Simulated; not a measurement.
# What other settings do to the phonons of HfO2 monolayer (1T)

Wanted: the effect of changed and faulty phonon settings on HfO2 monolayer (1T).

Main program and level: unnamed code; DFT LDA, scalar-relativistic, plane waves, PAW.

### 1. Starting point

The cell holds 3 atoms: 1 Hf and 2 O. Cell: a = 3.196 Å, b = 3.196 Å, c = 28.308 Å, α = 90.0°, β = 90.0°, γ = 120.0°. Vacuum lies along c.

### 2. Modes at Γ

The cell comes from relaxations at this level that are not shown. The zone centre comes first: it holds the modes that light can see, as far as symmetry allows. The response to a homogeneous field gives the Born charges and the dielectric tensor, and its change with displacement the Raman tensors.

input.yaml

```yaml
crystal:
  lattice:
    - [3.195681106, 0.0, 0.0]
    - [-1.597840553, 2.7675410202, 0.0]
    - [0.0, 0.0, 28.308]
  atoms:
    - { symbol: Hf, position: [0.0, 0.0, 0.3532570298] }
    - { symbol: O, position: [0.3333333333, 0.6666666667, 0.386969607] }
    - { symbol: O, position: [0.6666666667, 0.3333333333, 0.3195444526] }
  periodic: [true, true, false]
kpoints:
  mp_grid: { grid: [12, 12, 1] }
hamiltonian:
  xc: lda
scf:
  occupations: { method: fixed }
output:
  eigenvalues: true
phonons:
  method: dfpt
  dielectric: true
  raman: true
```

The run is started by

```bash
$ dft run input.yaml --threads 4 --pin off --max-ram 14336MiB --backend cpu --events-out ev --progress --plain --runs-dir out
```

Numbers of over 12 decimals in the logs are rounded to 6 here.

The log of the run:

```text
Warning: phonons.dielectric: true without phonons.rigid_motions: the static dielectric tensor ε⁰ will be withheld (ε∞, Z* and the rows of modes are given); for a crystal or a slab, whose only rigid motions are the translations, set phonons.rigid_motions: translations
Warning: crystal.symmetry: narrowed to the stabiliser of the run's FFT grids — unitary ops 12 → 6. A phonons.method: dfpt run fills in the rows of the dynamical matrix that it does not solve by its symmetry operations, which is exact only for operations that map its FFT grids onto themselves: filled in by any other, the frequencies could depend on the order in which like atoms are typed, or, by more than the grids' own error, on where the crystal sits among the grids' points. Excluded: 6 operations. The run can therefore solve more perturbations, solve them on more k-points, or both, and cost more. [rest of the remark cut]
Engine: dft, x86_64-unknown-linux-gnu
Pseudopotentials: kind: paw
Pseudopotential: Hf, paw, valence charge 26, recommended cutoff 420 eV (normal), Hf.paw
Pseudopotential: O, paw, valence charge 6, recommended cutoff 420 eV (normal), O.paw
Functional definition: SPW92
  exchange = slater_x
  correlation = pw_c
Crystal: 3 atoms, lattice volume = 250.361 Å³
Basis set: ecut = 420 eV, 4931 PW (Γ), exchange–correlation on 48×48×384 points (8 copies of the dense FFT grid, shifted against one another)
Bands: 23, of which v1, the nominal top of the filled ones, is band 19 counted from 1 (18 counted from 0)
Symmetry: 12 space group operations
k-points: 43 of 144 (irreducible under 2 space group operations, time reversal used)
Non-local potential: Hf, projectors of the file, l = 0: 3, l = 1: 2, l = 2: 2, l = 3: 3
Non-local potential: O, projectors of the file, l = 0: 2, l = 1: 2, l = 2: 1
PAW form: soft (Blöchl's): semilocal exchange-correlation on the pseudo side does not see the compensation charge
PAW frozen core: Hf, regenerated for the run's functional, and the local potential with it (the file was generated under x = pbe(κ = 0.804, μ = 0.219515), c = pbe(β = 0.066725))
PAW frozen core: O, regenerated for the run's functional, and the local potential with it (the file was generated under x = pbe(κ = 0.804, μ = 0.219515), c = pbe(β = 0.066725))
PAW one-centre angular grid: Hf, 590 points (default); XC on 64 Gauss nodes
PAW one-centre angular grid: O, 110 points (default); XC on 64 Gauss nodes
Initial density: superposition of atomic densities (neutral atoms: chi_scale 0, normalization atom), corrected by the library's trained network
Initial wavefunctions: pseudopotential atomic-orbital guess
Functional: x = slater, c = lda
SCF iter   1: F=—  HF=-16592.174013 eV  |F-HF|=—  |Δ(HF+E_count)|=         —  Δρ=8.04e-3  dr2=1.67e-1  ethr=1.77e-3  ⟨swp⟩=6.8  Hψ=5541  notcnv=0  defer=85
preconditioner: auto → none  [insulator: Δε(μ)=4.638 eV  Ē_g=17.693 eV  n_scr=16 (ndim 8)  ℏωp=14.1 eV  f_vac=0.831  ε∞_Penn≈1.6]
SCF iter   2: F=—  HF=-16592.160124 eV  |F-HF|=—  |Δ(HF+E_count)|=   1.39e-2  Δρ=6.85e-3  dr2=9.57e-2  ethr=4.39e-4  ⟨swp⟩=4.1  Hψ=2750  notcnv=0  defer=85
SCF iter   3: F=—  HF=-16592.134833 eV  |F-HF|=—  |Δ(HF+E_count)|=   2.53e-2  Δρ=8.55e-4  dr2=9.06e-4  ethr=2.52e-4  ⟨swp⟩=2.9  Hψ=2016  notcnv=0  defer=85
SCF iter   4: F=—  HF=-16592.134978 eV  |F-HF|=—  |Δ(HF+E_count)|=   1.45e-4  Δρ=1.70e-4  dr2=2.71e-5  ethr=2.38e-6  ⟨swp⟩=3.8  Hψ=2627  notcnv=0  defer=85
SCF iter   5: F=—  HF=-16592.135018 eV  |F-HF|=—  |Δ(HF+E_count)|=   4.07e-5  Δρ=4.09e-5  dr2=2.17e-6  ethr=7.12e-8  ⟨swp⟩=3.8  Hψ=2600  notcnv=0  defer=85
SCF iter   6: F=—  HF=-16592.135020 eV  |F-HF|=—  |Δ(HF+E_count)|=   1.31e-6  Δρ=1.29e-5  dr2=5.42e-7  ethr=5.71e-9  ⟨swp⟩=3.1  Hψ=2241  notcnv=0  defer=85
SCF iter   7: F=—  HF=-16592.135020 eV  |F-HF|=—  |Δ(HF+E_count)|=   2.00e-7  Δρ=3.85e-6  dr2=4.06e-8  ethr=1.43e-9  ⟨swp⟩=3.6  Hψ=2268  notcnv=0  defer=85
SCF iter   8: F=—  HF=-16592.135020 eV  |F-HF|=—  |Δ(HF+E_count)|=   7.13e-9  Δρ=1.22e-6  dr2=2.97e-9  ethr=1.07e-10  ⟨swp⟩=3.0  Hψ=2309  notcnv=0  defer=86
SCF iter   9: F=-16592.135020 eV  HF=-16592.135020 eV  |F-HF|=2.18e-11  |Δ(HF+E_count)|=   1.11e-9  Δρ=9.69e-8  dr2=1.07e-11  ethr=1.00e-12  ⟨swp⟩=22.0  Hψ=11989  notcnv=0
SCF 1 converged in 9 iterations: F = -16592.135020 eV  dr2 = 1.07e-11
  greatest PAW one-centre occupation: 0.999 electrons in one spin orbital (limit 2), on the Hf atom at site 0 (counted from 0), in its partial waves of l = 3
DFPT response loops at Γ: preconditioner auto → none (the input reference at scf.mixing.eps_inf says where Resta's filter doesn't serve); β = 0.50; Broyden in place of MSR1
── the response to a field inside a basis, on 12×12×1 k-points: an SCF that follows is theirs, and a resumed run solves both again ──
Bands: 20, of which v1, the nominal top of the filled ones, is band 19 counted from 1 (18 counted from 0)
k-points: 42 of 144 (irreducible under 2 space group operations, time reversal used)
Initial density: handed on by an earlier stage of this run
Initial wavefunctions: pseudopotential atomic-orbital guess (no wavefunctions were taken with the density)
Eigensolver: Dense (42 Hₖ)
SCF iter   1: F=—  HF=-16592.137448 eV  |F-HF|=—  |Δ(HF+E_count)|=         —  Δρ=2.40e-4  dr2=2.66e-5  ethr=1.00e-1
preconditioner: auto → none  [insulator: Δε(μ)=4.905 eV  Ē_g=16.116 eV  n_scr=16 (ndim 8)  ℏωp=14.1 eV  f_vac=0.829  ε∞_Penn≈1.8]
SCF iter   2: F=—  HF=-16592.137439 eV  |F-HF|=—  |Δ(HF+E_count)|=   8.80e-6  Δρ=1.10e-4  dr2=1.48e-5  ethr=7.00e-8
SCF iter   3: F=—  HF=-16592.137438 eV  |F-HF|=—  |Δ(HF+E_count)|=   1.56e-6  Δρ=7.12e-5  dr2=5.40e-6  ethr=3.90e-8
SCF iter   4: F=—  HF=-16592.137436 eV  |F-HF|=—  |Δ(HF+E_count)|=   1.51e-6  Δρ=1.04e-5  dr2=8.05e-8  ethr=1.42e-8
SCF iter   5: F=—  HF=-16592.137436 eV  |F-HF|=—  |Δ(HF+E_count)|=   6.14e-9  Δρ=2.63e-6  dr2=4.52e-9  ethr=2.12e-10
SCF iter   6: F=—  HF=-16592.137436 eV  |F-HF|=—  |Δ(HF+E_count)|=  6.91e-11  Δρ=7.02e-7  dr2=3.89e-10  ethr=1.19e-11
SCF iter   7: F=-16592.137436 eV  HF=-16592.137436 eV  |F-HF|=4.37e-11  |Δ(HF+E_count)|=  5.46e-11  Δρ=1.22e-7  dr2=1.89e-11  ethr=1.02e-12
SCF 1 converged in 7 iterations: F = -16592.137436 eV  dr2 = 1.89e-11
DFPT response loops at Γ: mixed as the last ones told, above
DFPT response loops at Γ: mixed as the last ones told, above
DFPT response loops at Γ: mixed as the last ones told, above
SCF converged after 9 iterations
Free energy (F): -16592.135020 eV
Harris-Foulkes:  -16592.135020 eV  (|F-HF|=2.18e-11)
Internal energy: -16592.135020 eV  (E = F + TS)
E sigma→0 (E₀):  -16592.135020 eV
Fermi energy:    -8.195801 eV
--- Per-component energies (eV) ---
  E_band       = -824.712444
  E_kinetic    = 771.349113
  E_local      = -98296.954396  (includes V_loc(G=0)·N_el)
  E_nonlocal   = -1130.951521
  E_hartree    = 48471.647733
  E_xc         = -442.146613
  E_vxc        = -452.544380  (∫ρ·V_xc dr)
  E_paw        = -6980.548390  (= ΣΔE_a)
  E_vpaw       = 1341.088463  (= ΣTr[D̂ρ^β])
  E_aug_tail   = 0.005056  (compensation charges beyond the density's cutoff)
  E_ewald      = 41012.812913
  E_core_change = 2.651086  (= ΣΔE_core)
  E_smearing   = -0.000000  (= −TS)
  E_closure    = 0.000000  (closes the sum)
  Σ components = -16592.135020   (vs F -16592.135020, Δ=0.00e0)
--- Band table (eV; the first three rows and the last of 43) ---
  k-point 0: bands = [... 15 lower, -11.6142, -8.8860, -8.3786, -8.3786, -3.0155, -3.0155, -2.5386, -0.5969]
  k-point 1: bands = [... 15 lower, -11.5236, -8.8229, -8.6509, -8.4906, -3.0205, -2.8352, -2.3256, -0.5396]
  k-point 2: bands = [... 15 lower, -11.2880, -9.4336, -8.7533, -8.4901, -3.0757, -2.3791, -1.8966, -0.4137]
  k-point 42: bands = [... 15 lower, -10.6713, -9.6250, -9.4774, -8.4845, -2.8582, -2.0634, -1.4055, 1.6892]
--- Phonons (Γ-DFPT): 6 representative perturbations + reference, on 43 of 144 k-points (Σ response iterations 25) ---
  ASR residual: 1.515e-4 → 0.000e0 eV/Å²; symmetrization residual: 1.866e-5 eV/Å²
  The last average, over the group as it would stand without the narrowing to the FFT grids, took up to 1.092e-5 eV/Å² of the zone centre's force constants
  ASR residual per site (eV/Å²): 2.88e-5 1.52e-4 1.34e-4
  Γ frequencies (cm⁻¹): 0.00 0.00 0.00 292.17 292.17 538.07 538.07 541.08 561.46
  ε∞ (high-frequency dielectric tensor):
        1.627922     0.000000     0.000000
        0.000000     1.627922    -0.000000
        0.000000    -0.000000     1.103659
  α∞ (the layer's polarisability for a field applied outside it; Å, Gaussian; ε∞ is over the cell's 28.308 Å):
        1.414507     0.000000     0.000000
        0.000000     1.414507    -0.000000
        0.000000    -0.000000     0.233510
  ε⁰ (static dielectric tensor): not given — the deck does not say what the cell's rigid motions are, and on a molecule in a box or a wire the rigid rotations would enter the sum over the modes at Γ. For a crystal or a slab, whose only rigid motions are the translations, set phonons.rigid_motions: translations.
  Born effective charges Z* (e; rows j = field, columns β = displacement):
    site 0:
         6.15346    0.00000   -0.00000
         0.00000    6.15346    0.00000
         0.00000   -0.00000    0.90262
    site 1:
        -3.07673    0.00000    0.00000
         0.00000   -3.07673   -0.00000
         0.00000    0.00000   -0.45131
    site 2:
        -3.07673    0.00000    0.00000
         0.00000   -3.07673   -0.00000
         0.00000    0.00000   -0.45131
  Z* charge neutrality: 5.505e-5 e pre-enforcement
  k-mesh period / interband length: 38.3 Å / 1.36 Å = 28.29 at k = (0.0000, 0.0000, 0.0000), direct gap 5.363 eV — 14 or more, which is no proof of convergence; an axis of the mesh has one division: compare the results on two meshes, or along an axis of vacuum in a longer cell
  Raman tensors (in the event stream and the table raman_tensors.tsv): an entry may err by 3.6e-2 Å², one of the second-order susceptibility by 3.9e-21 pm/V (basis, points and sum rule); their sum over the sites missed zero by 4.441e-16 Å² ahead of its enforcement
  optical modes at Γ without the LO–TO term, one row a degenerate level:
      ω (cm⁻¹)  modes    IR ((D/Å)²/amu)  static Raman (Å⁴/amu)  depolarisation
        292.17      2            64.3906                 0.0000               —
        538.07      2             0.0000                46.8834           0.750
        541.08      1             0.6927                 0.0000               —
        561.46      1             0.0000                16.8168           0.074
```

The job ended after 2.8 min (4 threads of AMD EPYC 7R13 (Zen 3), shared host; peak memory 2 GiB; 11 min of CPU time).

This step gave:

- gap on the k-mesh: 4.880 eV
- sum-rule residual before enforcement: 1.52e-4 eV/Å²
- miss of the charge sum rule: 5.51e-5 e
- point group: -3m
- area per atom: 2.948 Å²
- highest optical mode at the zone centre (no LO-TO term): 561.5 cm⁻¹
- lowest optical zone-centre mode: 292.2 cm⁻¹
- largest Born charge (third of the trace): 4.403 e

Without the LO-TO term. Patterns of degenerate modes are one choice out of their space. Modes at Γ, with each element's share of the kinetic energy:

```tsv
mode	frequency (cm⁻¹)	symmetry	Hf %	O %
1	0.0	acoustic	85	15
2	0.0	acoustic	85	15
3	0.0	acoustic	85	15
4	292.2	Eu	15	85
5	292.2	Eu	15	85
6	538.1	Eg	0	100
7	538.1	Eg	0	100
8	541.1	A2u	15	85
9	561.5	A1g	0	100
```

Displacements in mode 5 (292.2 cm⁻¹), the largest set to 1:
```
Hf1  0.00 -0.18  0.00
O2   0.00  1.00  0.00
O3   0.00  1.00  0.00
```

Displacements in mode 6 (538.1 cm⁻¹), the largest set to 1:
```
Hf1  0.00  0.00  0.00
O2   0.03  1.00  0.00
O3  -0.03 -1.00  0.00
```

Before it was imposed, the acoustic sum rule was missed by 1.5e-4 eV/Å² and the charge sum rule by 5.5e-5 e. Small misses are needed for a sound result but don't prove that mesh and cutoff are converged. The lowest optical mode is real, 292 cm⁻¹.

### 3. Phonons on a q mesh

Stability and thermal properties need the whole zone. Linear response on a 6×6×1 q mesh gives force constants as far as a supercell of that size would, and the tensors from the zone-centre run are typed in so that the long-range dipole term is interpolated apart.

input.yaml, the sections that differ from step 2:

```yaml
phonons:
  method: dfpt
  qmesh: [6, 6, 1]
  temperatures: { t_max: 1000, t_step: 50 }
  qpath:
    path:
      - [0.0, 0.0, 0.0]
      - [0.5, 0.0, 0.0]
      - [0.33333333, 0.33333333, 0.0]
      - [0.0, 0.0, 0.0]
    npoints: 10
  isolated: true
  non_analytic_term:
    high_frequency_dielectric_tensor: [[1.6279, 0.0, 0.0], [0.0, 1.6279, 0.0], [0.0, 0.0, 1.1037]]
    born_effective_charges:
      - { species: Hf, tensor: [[6.1535, 0.0, 0.0], [0.0, 6.1535, 0.0], [0.0, 0.0, 0.9026]] }
      - { species: O, tensor: [[-3.0767, 0.0, 0.0], [0.0, -3.0767, 0.0], [0.0, 0.0, -0.4513]] }
      - { species: O, tensor: [[-3.0767, 0.0, 0.0], [0.0, -3.0767, 0.0], [0.0, 0.0, -0.4513]] }
    source: "zone-centre run at this cell"
# crystal, kpoints, hamiltonian, scf, output: as in step 2
```

The log of the run:

```text
Warning: phonons: the dynamical matrix that this run interpolates holds no multipole term above the dipole-dipole one, and a site of this crystal is no centre of inversion, so its interpolated transverse optical and acoustic branches and sound speeds can stay off near Gamma, and the density of states and the thermodynamics with them. What a run solves at a wave vector of phonons.qpoints, Gamma apart, where the deck admits one, is free of this, and under fd what a larger phonons.supercell samples
[...]
Crystal: 3 atoms, lattice volume = 250.361 Å³
Basis set: ecut = 420 eV, 4931 PW (Γ), exchange–correlation on 48×48×384 points (8 copies of the dense FFT grid, shifted against one another)
Bands: 23, of which v1, the nominal top of the filled ones, is band 19 counted from 1 (18 counted from 0)
Symmetry: 12 space group operations
k-points: 19 of 144 (irreducible under 6 space group operations, time reversal used)
[...]
SCF iter   1: F=—  HF=-16592.174070 eV  |F-HF|=—  |Δ(HF+E_count)|=         —  Δρ=8.08e-3  dr2=1.68e-1  ethr=1.77e-3  ⟨swp⟩=6.7  Hψ=2440  notcnv=0  defer=37
[...]
SCF iter  10: F=-16592.135020 eV  HF=-16592.135020 eV  |F-HF|=1.38e-10  |Δ(HF+E_count)|=  3.64e-11  Δρ=2.44e-8  dr2=1.28e-12  ethr=1.00e-12  ⟨swp⟩=23.2  Hψ=4466  notcnv=0
SCF 1 converged in 10 iterations: F = -16592.135020 eV  dr2 = 1.28e-12
[...]
NSCF: frozen V_eff on 19 k-points
[...]
DFPT response loops at q = (0, 0, 0) (fractional): preconditioner auto → none (the input reference at scf.mixing.eps_inf says where Resta's filter doesn't serve); β = 0.50; Broyden in place of MSR1
[...]
SCF converged after 10 iterations
Free energy (F): -16592.135020 eV
[...]
Internal energy: -16592.135020 eV  (E = F + TS)
E sigma→0 (E₀):  -16592.135020 eV
Fermi energy:    -8.195794 eV
[...]
--- Band table (eV; the first three rows and the last of 19) ---
  k-point 0: bands = [... 15 lower, -11.6142, -8.8860, -8.3785, -8.3785, -3.0155, -3.0155, -2.5386, -0.5969]
  k-point 1: bands = [... 15 lower, -11.5236, -8.8229, -8.6509, -8.4906, -3.0205, -2.8352, -2.3256, -0.5396]
  k-point 2: bands = [... 15 lower, -11.2880, -9.4336, -8.7533, -8.4900, -3.0756, -2.3791, -1.8966, -0.4137]
  k-point 18: bands = [... 15 lower, -11.1982, -9.3616, -9.3616, -8.8302, -3.1328, -1.6525, -1.6525, 2.3334]
--- Phonons (Γ-DFPT): 6 representative perturbations + reference (Σ response iterations 24) ---
  ASR residual: 3.896e-5 → 0.000e0 eV/Å²; symmetrization residual: 4.302e-6 eV/Å²
[...]
ASR residual per site (eV/Å²): 3.90e-5 1.36e-5 3.32e-5
  Γ frequencies (cm⁻¹): 0.00 0.00 0.00 292.17 292.17 538.07 538.07 541.08 561.46
--- Phonons (arbitrary-q DFPT): 7 irreducible q on the 6×6×1 mesh ---
  q = [0.0000, 0.0000, 0.0000] (star 1, of the zone-centre solve; hermiticity 2.95e-7, symmetrization 2.47e-13, taken by the last average 5.25e-7): -0.00 0.00 0.00 292.17 292.17 538.07 538.07 541.08 561.46
  q = [0.0000, 0.1667, 0.0000] (star 6, 9 solved perturbations on 78 of 144 k-point pairs; hermiticity 1.98e-7, symmetrization 1.72e-11, taken by the last average 3.23e-7): 17.60 73.39 127.62 323.94 459.08 525.06 528.09 546.36 629.20
[...]
q = [0.1667, 0.1667, 0.0000] (star 6, 6 solved perturbations in 666 linear systems a pass and spin channel, the states on 144 of 144 k-point pairs; hermiticity 1.84e-7, symmetrization 1.51e-11, taken by the last average 3.50e-7): 42.62 114.97 195.19 369.19 395.70 492.80 519.97 532.79 645.18
[...]
sum rule: each row above includes the acoustic sum rule's correction from the zone centre's row sums; it moved no ω² by more than (0.75 cm⁻¹)²
  mesh force constants: q→R imaginary residual 1.23e-16; ASR residual 3.896e-5 → 0.000e0 eV/Å²; symmetrization residual 1.421e-14 eV/Å²
  interpolated dispersion: 31 rows × 9 modes
  density of states and harmonic sums: on the 24×24×1 q-mesh, interpolated from the force constants of a 6×6×1 supercell (with the dipole–dipole term of supplied tensors)
  largest difference from the sums on the solved wave vectors: F 2.51e-2 eV, S 3.19e-5 and C_V 6.67e-6 eV/K
  zero-point energy: 0.204748 eV/cell   skipped modes (ω ≤ 0): 3   left out of the sums: 5.79e-4 of the cell's modes: C_V's classical limit lies that fraction below 3 k_B per atom; for a crystal, a wire or a layer, F and S can be off by more, and a phonons.interpolated_qmesh denser along its periods is the remedy for the sampling
```

Wall time 8 min (4 threads); peak memory 2 GiB.

This step gave:

* sum-rule residual before enforcement: 3.90e-5 eV/Å²
* lowest frequency on the path: 0 cm⁻¹
* highest frequency on the path or at a solved wavevector: 655.6 cm⁻¹
* mean frequency: 366.5 cm⁻¹
* lowest mode on the q mesh (acoustic modes at Γ apart): 17.6 cm⁻¹
* zero-point energy per atom: 68.25 meV
* heat capacity at 300 K: 18.70 J/(mol atoms K)
* vibrational entropy at 300 K: 21.05 J/(mol atoms K)
* edges of the widest gap between branches, on path and mesh: 231.2, 292.2 cm⁻¹

Frequencies (cm⁻¹) solved at each irreducible wavevector; negative means imaginary. Frequencies by wavevector, by row:

```tsv
q in reciprocal lattice units	star	mode 1	mode 2	mode 3	mode 4	mode 5	mode 6	mode 7	mode 8	mode 9
0 0 0	1	0	0	0	292.2	292.2	538.1	538.1	541.1	561.5
0 0.1667 0	6	17.6	73.4	127.6	323.9	459.1	525.1	528.1	546.4	629.2
0 0.3333 0	6	50.3	110.7	210.9	388.4	388.6	487.8	493.4	527.6	651.5
0 -0.5 0	3	57	121	224.8	398.5	435.8	452	460.3	514.6	655.6
0.1667 0.1667 0	6	42.6	115	195.2	369.2	395.7	492.8	520	532.8	645.2
0.1667 0.3333 0	12	55.7	151.1	229.2	372.5	409.9	453.3	500.9	520.1	649.7
0.3333 0.3333 0	2	52.4	212.4	212.4	362.6	419.7	419.7	518.7	518.7	645.4
```

Symmetry leaves 7 wavevectors to solve. The lowest mode among them, the acoustic zeros apart, lies at q = (0, 0.167, 0) and is real, 17.6 cm⁻¹.

(Continued in part 2 of 2.)

[Logs are printed without paths, hosts, clocks, repeated set-up lines and the standing remarks that a program may print on its own settings, such as how far it seeks lower states.]

[Hosts, paths, dates, database ids (printed as entryN), source tags and the programs' standing remarks are cut or masked in the printed files.]
